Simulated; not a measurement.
# RhSe2 (1T sheet): how robust is the cRPA U?

Aim: hold the target of a cRPA run on RhSe2 (1T sheet) and move one thing at a time.

Program: an electronic-structure code. Level of theory: constrained RPA on LDA, plane waves, PAW. Results are calculated unless marked as measured.

Report form: the programs' logs are mostly left out.

### 1. The starting structure

The cell holds 3 atoms: 1 Rh and 2 Se. Its edges and angles: a = 3.511 Å, b = 3.511 Å, c = 29.947 Å, α = 90.0°, β = 90.0°, γ = 120.0°. Vacuum lies along c.

The structure was relaxed with LDA. The structure was generated from a model, not taken from a measurement. The runs that relaxed it are not among those shown. The program's search for lower electronic states was switched off, so nothing shows that the state found is the lowest. The default PAW set here is soft_2. Its files were made with PBE. The Coulomb interaction is cut off across the vacuum.

### 2. Base: Rh t2g + anion p, bands v9 to v1, 6×6×1 mesh, medium accuracy

Constrained RPA screens the interaction with every transition except those inside the target bands, which a later many-body model would treat itself.

input.yaml

```yaml
crystal:
  lattice:
    - [0.0, 2.48248756, 2.48248756]
    - [2.48248756, -2.48248756, 0.0]
    - [17.28985399, 17.28985399, -17.28985399]
  atoms:
    - { symbol: Rh, position: [0.0, 0.0, 0.3184544851] }
    - { symbol: Se, position: [0.3333333333, 0.6666666667, 0.3641237189] }
    - { symbol: Se, position: [0.6666666667, 0.3333333333, 0.2727852513] }
  periodic: [true, true, false]
kpoints:
  mp_grid: { grid: [12, 12, 1] }
hamiltonian:
  xc: lda
scf:
  occupations: { method: gaussian, width: 0.08 }
  n_extra_bands: 19
  max_iter: 150
  lower_state_search: "off"
output:
  crpa:
    kmesh: [6, 6, 1]
    target_bands: [v9, v1]
    projections:
      - { species: Rh, l: d, shell: 4, orbitals: [dxz, dyz, dxy] }
      - { species: Se, l: p, shell: 4 }
  local_orbitals:
    kmesh: [12, 12, 1]
    orbitals:
      - { species: Rh, l: d, shell: 4, orbitals: [dxz, dyz, dxy] }
      - { species: Se, l: p, shell: 4 }
    window: { bands: [v9, v1] }
    seedname: lo
```

Launch:

```sh
dft run input.yaml --threads 4 --pin off --max-ram 14745MiB --backend cpu --events-out ev --progress --plain --runs-dir out
```

It took 11 min on 4 threads of Arm Neoverse V1, shared host; peak memory 2.1 GiB; 41 min of CPU time.

Numbers from this step:

- U: 3.593 eV
- U prime (inter-orbital): 2.670 eV
- J: 0.4502 eV
- bare V: 15.90 eV
- bare J: 0.6327 eV
- stated bound on U: 0.009896 eV
- U over bare V: 0.2260
- electrons in the window: 17.00
- head of the constrained inverse dielectric matrix: 0.5422
- least eigenvalue of the projection's overlap: 0.2637
- target functions: 9
- bands in the sums: 50
- r.m.s. miss of the model bands: 0.002983 eV
- width of the target bands: 6.375 eV
- weight of the projected orbitals in the window: 0.9574

On the Rh t2g shell, screening brings the on-site interaction from 15.9 eV down to U = 3.59 eV.

### 3. Changed: 3×3×1 mesh

Changes to input.yaml since step 2:

```diff
@@ -21,3 +21,3 @@
   crpa:
-    kmesh: [6, 6, 1]
+    kmesh: [3, 3, 1]
     target_bands: [v9, v1]
@@ -26,8 +26 @@
       - { species: Se, l: p, shell: 4 }
-  local_orbitals:
-    kmesh: [12, 12, 1]
-    orbitals:
-      - { species: Rh, l: d, shell: 4, orbitals: [dxz, dyz, dxy] }
-      - { species: Se, l: p, shell: 4 }
-    window: { bands: [v9, v1] }
-    seedname: lo
```

Run time: 85 s. Hardware: 4 threads; peak memory 1.9 GiB; 5.3 min of CPU time.

This step gave:

```
U                                                 : 3.837 eV
U prime (inter-orbital)                           : 2.910 eV
J                                                 : 0.4520 eV
bare V                                            : 15.98 eV
bare J                                            : 0.6338 eV
stated bound on U                                 : 0.01238 eV
U over bare V                                     : 0.2401
electrons in the window                           : 17.00
head of the constrained inverse dielectric matrix : 0.5662
least eigenvalue of the projection's overlap      : 0.2637
target functions                                  : 9
bands in the sums                                 : 50
width of the target bands                         : 6.375 eV
weight of the projected orbitals in the window    : 0.9574
```

On the Rh t2g shell, screening brings the on-site interaction from 16.0 eV down to U = 3.84 eV.

### 4. Changed: sums over states

Changes to input.yaml since step 3:

```diff
@@ -21,3 +21,3 @@
   crpa:
-    kmesh: [3, 3, 1]
+    kmesh: [6, 6, 1]
     target_bands: [v9, v1]
@@ -26 +26,4 @@
       - { species: Se, l: p, shell: 4 }
+    accuracy: sum_over_states
+    n_empty_bands: 25
+    ecut_chi: 250
```

Wall time 95 s (4 threads); peak memory 1.2 GiB; 6 min of CPU time.

This variant gives U = 3.84 eV against 3.59 eV. It is a finite sum over empty states with no bound on its error and stays out of the table below.

### 5. Changed: accuracy low

Changes to input.yaml since step 4:

```diff
@@ -26,4 +26,2 @@
       - { species: Se, l: p, shell: 4 }
-    accuracy: sum_over_states
-    n_empty_bands: 25
-    ecut_chi: 250
+    accuracy: low
```

Wall time 8.8 min (4 threads); peak memory 2 GiB.

Numbers from this step:

- U: 3.591 eV
- U prime (inter-orbital): 2.669 eV
- J: 0.4498 eV
- bare V: 15.90 eV
- bare J: 0.6327 eV
- stated bound on U: 0.05819 eV
- U over bare V: 0.2259
- electrons in the window: 17.00
- head of the constrained inverse dielectric matrix: 0.5422
- least eigenvalue of the projection's overlap: 0.2637
- target functions: 9
- bands in the sums: 50
- width of the target bands: 6.375 eV
- weight of the projected orbitals in the window: 0.9574

On the Rh t2g shell, screening brings the on-site interaction from 15.9 eV down to U = 3.59 eV.

### 6. Changed: sums without a band count

Changes to input.yaml since step 5:

```diff
@@ -26,2 +26,2 @@
       - { species: Se, l: p, shell: 4 }
-    accuracy: low
+    accuracy: sum_over_states
```

Run time: 0.12 s. Hardware: 4 threads; peak memory 0.088 GiB.

The program refused the input before any cycle.

The program's message: “Error: 2 input errors — fix all and re-run”

The fault put into this input: sums without a band count.

### 7. Changed: strain +3%

The cell differs from the one that the last finished run ended in (a 3.511 → 3.616 Å, b 3.511 → 3.616 Å).

Changes to input.yaml since step 6:

```diff
@@ -2,4 +2,4 @@
   lattice:
-    - [0.0, 2.48248756, 2.48248756]
-    - [2.48248756, -2.48248756, 0.0]
+    - [0.0, 2.5569621868, 2.5569621868]
+    - [2.5569621868, -2.5569621868, 0.0]
     - [17.28985399, 17.28985399, -17.28985399]
@@ -26,2 +26,8 @@
       - { species: Se, l: p, shell: 4 }
-    accuracy: sum_over_states
+  local_orbitals:
+    kmesh: [12, 12, 1]
+    orbitals:
+      - { species: Rh, l: d, shell: 4, orbitals: [dxz, dyz, dxy] }
+      - { species: Se, l: p, shell: 4 }
+    window: { bands: [v9, v1] }
+    seedname: lo
```

Wall time 12 min (4 threads); peak memory 2.1 GiB.

This step gave:

- U: 3.511 eV
- U prime (inter-orbital): 2.589 eV
- J: 0.4497 eV
- bare V: 15.91 eV
- bare J: 0.6335 eV
- stated bound on U: 0.01018 eV
- U over bare V: 0.2207
- electrons in the window: 17.00
- head of the constrained inverse dielectric matrix: 0.5398
- least eigenvalue of the projection's overlap: 0.2752
- target functions: 9
- bands in the sums: 50
- r.m.s. miss of the model bands: 0.002346 eV
- width of the target bands: 5.787 eV
- weight of the projected orbitals in the window: 0.9587

On the Rh t2g shell, screening brings the on-site interaction from 15.9 eV down to U = 3.51 eV.

### 8. Changed: potentials

Changes to input.yaml since step 7:

```diff
@@ -2,4 +2,4 @@
   lattice:
-    - [0.0, 2.5569621868, 2.5569621868]
-    - [2.5569621868, -2.5569621868, 0.0]
+    - [0.0, 2.48248756, 2.48248756]
+    - [2.48248756, -2.48248756, 0.0]
     - [17.28985399, 17.28985399, -17.28985399]
@@ -14,2 +14,3 @@
   xc: lda
+  pseudopotentials: { kind: paw, source: dft }
 scf:
@@ -26,8 +27 @@
       - { species: Se, l: p, shell: 4 }
-  local_orbitals:
-    kmesh: [12, 12, 1]
-    orbitals:
-      - { species: Rh, l: d, shell: 4, orbitals: [dxz, dyz, dxy] }
-      - { species: Se, l: p, shell: 4 }
-    window: { bands: [v9, v1] }
-    seedname: lo
```

The job ended after 14 min (4 threads; peak memory 3 GiB; 56 min of CPU time).

Numbers from this step:

```yaml
u: 3.590 eV
u_prime_inter_orbital: 2.668 eV
j: 0.4492 eV
bare_v: 15.90 eV
bare_j: 0.6323 eV
stated_bound_on_u: 0.01278 eV
u_over_bare_v: 0.2258
electrons_in_the_window: 17.00
head_of_the_constrained_inverse_dielectric_matrix: 0.5420
least_eigenvalue_of_the_projection_s_overlap: 0.2603
target_functions: 9
bands_in_the_sums: 50
width_of_the_target_bands: 6.373 eV
weight_of_the_projected_orbitals_in_the_window: 0.9582
```

On the Rh t2g shell, screening brings the on-site interaction from 15.9 eV down to U = 3.59 eV.

### 9. Side by side

Times are wall times on 4 threads of Arm Neoverse V1, shared host, good to a factor of about two.

```tsv
run	bare V (eV)	U (eV)	J (eV)	bound on U (eV)	width (eV)	time
target window	15.90	3.593	0.450	0.0099	6.38	11 min
3×3×1 mesh	15.98	3.837	0.452	0.0124	6.38	85 s
accuracy low	15.90	3.591	0.450	0.0582	6.38	8.8 min
strain +3%	15.91	3.511	0.450	0.0102	5.79	12 min
potentials	15.90	3.590	0.449	0.0128	6.37	14 min
```

### 10. Summary of results

```json
{"target window": "U 3.59 eV, J 0.45 eV", "3×3×1 mesh": "U 3.84 eV, J 0.45 eV", "accuracy low": "U 3.59 eV, J 0.45 eV", "strain +3%": "U 3.51 eV, J 0.45 eV", "potentials": "U 3.59 eV, J 0.45 eV"}
```

3×3×1 mesh moves U by +0.24 eV at 0.13 times the time. Accuracy low moves U by −0.002 eV (within the solver's bounds, for the mean over orbitals). Strain +3% moves U by −0.08 eV. Potentials moves U by −0.003 eV (within the solver's bounds, for the mean over orbitals). The printed bound covers the solver alone, not the mesh, and no denser mesh than the base was run. The parent state is non-magnetic and the interaction static (zero frequency); U depends on the window and the orbitals, so it belongs to this model alone. A window that holds the anion p bands defines a model with explicit ligands; its U belongs to that model and is not the U of DFT+U.

[Paths, hosts, dates, memory and timing lines, banners, echoed tables and standing remarks are left out of the program output.]

[Logs are printed without paths, hosts, clocks, repeated set-up lines and the standing remarks that a program may print on its own settings, such as how far it seeks lower states.]

[Runs of the session that timed out or met a known fault of the program may be left out.]

[Hosts, paths, dates, database ids (printed as entryN), source tags and the programs' standing remarks are cut or masked in the printed files.]
